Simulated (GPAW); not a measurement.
# Screening of a field by 1T-SnSTe monolayer, part 3 of 3

Wanted: the out-of-plane polarisability of 1T-SnSTe monolayer.

GPAW 26.7.0; GPAW, PAW setups; layer in a repeated cell with vacuum, relaxation of atoms and in-plane cell (the session's first sound run).

So far. Step 9 (Field on): The dipole is now 0.0295 e Å, against -0.051 in the run without a field.

### 10. In a field

Contents of run.py:

```python
import json
import numpy as np
from ase import Atoms
from gpaw import GPAW, PW
from gpaw.external import ConstantElectricField

slab = Atoms(
    ['Te', 'Sn', 'S'],
    positions=[
        [1.94155, 1.12095, 8.00000],
        [-0.00000, 0.00000, 9.89546],
        [-0.00000, 2.24190, 11.31573]],
    cell=[[3.8831, -0.0, 0.0], [-1.94155, 3.36287, 0.0], [0.0, 0.0, 19.3157]],
    pbc=[True, True, False])

slab.calc = GPAW(mode=PW(400), xc='PBE', kpts={'size': (9, 9, 1), 'gamma': True},
                 occupations={'name': 'fermi-dirac', 'width': 0.05}, nbands='200%',
                 convergence={'density': 1e-05}, maxiter=200,
                 poissonsolver={'dipolelayer': 'xy'},
                 external=ConstantElectricField(0.3, [0, 0, 1]),
                 symmetry={'tolerance': 1e-3}, txt='slab.txt')
result = {}
energy = slab.get_potential_energy()
fermi = slab.calc.get_fermi_level()
v = slab.calc.get_electrostatic_potential().mean((0, 1)) - fermi
n = slab.calc.get_pseudo_density().mean((0, 1))
L = slab.cell[2, 2]
z = np.arange(len(v)) * L / len(v)
low, high = slab.positions[:, 2].min(), slab.positions[:, 2].max()
below, above = np.interp([low - 5.8, high + 5.8], z, v)
slopes = [np.interp(x, z, np.gradient(v, z)) for x in (low - 5.8, high + 5.8)]
eps = np.array([[slab.calc.get_eigenvalues(k, s) for k in range(len(slab.calc.get_ibz_k_points()))]
                for s in range(slab.calc.get_number_of_spins())]) - fermi
top, bottom = eps[eps < 0].max(), eps[eps > 0].min()
dipole = slab.get_dipole_moment()[2]
print(f'energy {energy:.4f} eV, Fermi level {fermi:.4f} eV, dipole {dipole:.5f} e A')
print(f'potential 5.8 A off the faces, from the Fermi level: lower {below:.4f} eV, upper {above:.4f} eV')
print(f'slope of the potential there: lower {slopes[0]:.5f}, upper {slopes[1]:.5f} eV/A')
print(f'nearest levels on the mesh: {top:.4f} and {bottom:.4f} eV')
print('magnetic moment', round(slab.get_magnetic_moment(), 3))
result.update(energy=energy, fermi=fermi, dipole=dipole, below=below, above=above, slopes=slopes, edges=[top, bottom],
              z=z.tolist(), v=v.tolist(), n=n.tolist(), positions=slab.positions.tolist(),
              forces=slab.get_forces(apply_constraint=False).tolist(), moments=slab.get_magnetic_moments().tolist())
json.dump(result, open('result.json', 'w'))
```

Started as:

```bash
$ OMP_NUM_THREADS=1 OPENBLAS_NUM_THREADS=1 python run.py
```

The job ended after 93 s (1 thread of Arm Neoverse V1, shared host; peak memory 0.31 GiB).

Electrostatic potential energy of an electron (without an applied field's), less the Fermi level, planar mean against z:

```
z (Å)  electrostatic potential energy of an electron (without an applied field's), less the Fermi level, planar mean (eV)
  0.0                                                                                                                5.24
  0.5                                                                                                                5.72
  1.0                                                                                                                5.72
  1.5                                                                                                                5.72
  2.0                                                                                                                5.72
  2.5                                                                                                                5.72
  3.0                                                                                                                5.72
  3.5                                                                                                                5.72
  4.0                                                                                                                5.72
  4.5                                                                                                                5.72
  5.0                                                                                                                5.71
  5.5                                                                                                                5.66
  6.0                                                                                                                5.49
  6.5                                                                                                                4.83
  7.0                                                                                                                2.28
  7.5                                                                                                               -6.03
  8.0                                                                                                               -15.7
  8.5                                                                                                               -7.37
  9.0                                                                                                               -2.55
  9.5                                                                                                               -9.08
 10.0                                                                                                               -14.1
 10.5                                                                                                               -6.59
 11.0                                                                                                               -8.55
 11.5                                                                                                               -9.73
 12.0                                                                                                               0.669
 12.5                                                                                                                3.89
 13.0                                                                                                                4.58
 13.5                                                                                                                4.72
 14.0                                                                                                                4.75
 14.5                                                                                                                4.76
 15.0                                                                                                                4.76
 15.5                                                                                                                4.76
 16.0                                                                                                                4.76
 16.5                                                                                                                4.76
 17.0                                                                                                                4.76
 17.5                                                                                                                4.76
 18.0                                                                                                                4.76
 18.5                                                                                                                4.76
 19.0                                                                                                                4.85
```

The dipole is now 0.0695 e Å, against -0.051 in the run without a field.

### 11. The series

The members are put on one axis.

This step: induced dipole against applied field (GPAW 26.7.0).

Dipole along the normal against field:

```
field (V/Å)  dipole along the normal (e·Å)
     -0.200                         -0.130
     -0.100                        -0.0902
     -0.050                        -0.0703
      0.000                        -0.0507
      0.050                        -0.0304
      0.100                        -0.0104
      0.200                         0.0295
      0.300                         0.0695
```

### 12. A changed run

One more run, with changed settings.

This step: GPAW, PAW setups; slab in vacuum (GPAW 26.7.0).

Changes to run.py since step 10:

```diff
@@ -4,3 +4,2 @@
 from gpaw import GPAW, PW
-from gpaw.external import ConstantElectricField
 
@@ -15,7 +14,6 @@
 
-slab.calc = GPAW(mode=PW(400), xc='PBE', kpts={'size': (9, 9, 1), 'gamma': True},
+slab.calc = GPAW(mode=PW(100), xc='PBE', kpts={'size': (9, 9, 1), 'gamma': True},
                  occupations={'name': 'fermi-dirac', 'width': 0.05}, nbands='200%',
-                 convergence={'density': 1e-05}, maxiter=200,
+                 convergence={'density': 1e-05}, maxiter=75,
                  poissonsolver={'dipolelayer': 'xy'},
-                 external=ConstantElectricField(0.3, [0, 0, 1]),
                  symmetry={'tolerance': 1e-3}, txt='slab.txt')
```

The job ended after 7.4 s (1 thread; peak memory 0.13 GiB).

The run finished. A setting was moved off its sound value on purpose, so it serves as a test and not as the result.

The fault put into the input: a cutoff far too low (ecut = 100).

The two runs compared:

```
                     quantity   this run  sound run  difference
dipole along the normal (e·Å)  -0.096389  -0.050679     -0.0457
```

The two runs differ clearly in the dipole along the normal: -0.0964 e·Å against -0.0507 e·Å.

### 13. What came out

| Quantity | Value |
| --- | --- |
| work function, upper and lower face | 5.513 and 4.815 eV |
| dipole along the normal | -0.0507 e Å |
| induced dipole per field | 0.399 e Å per V/Å |
| out-of-plane polarisability per area, α/(ε0 A) | 5.53 Å |

The field induces 0.399 e Å per V/Å, a polarisable thickness α/(ε0 A) of 5.53 Å beside 3.32 Å between the outermost nuclei. A perfect conductor would give the distance between its two image planes; a dielectric of thickness t gives t(1 - 1/ε). The two faces differ by 0.70 eV, the step that the slab's dipole makes (e p/(ε0 A) gives 0.70 eV), so the dipole layer is needed. The induced dipole is linear in the field over this range. The starting lattice was a guess from atomic radii; the relaxation moved it by 4 %. The relaxation of atoms and cell ran in a fully periodic cell without the dipole layer, so the atoms of this polar layer felt a small spurious field. The layer's cell and atoms come from the relaxation; spin-orbit coupling and temperature are left out.

[Logs are printed without paths, hosts, clocks, repeated set-up lines and the standing remarks that a program may print on its own settings, such as how far it seeks lower states.]

[Hosts, paths, dates, database ids (printed as entryN), source tags and the programs' standing remarks are cut or masked in the printed files.]
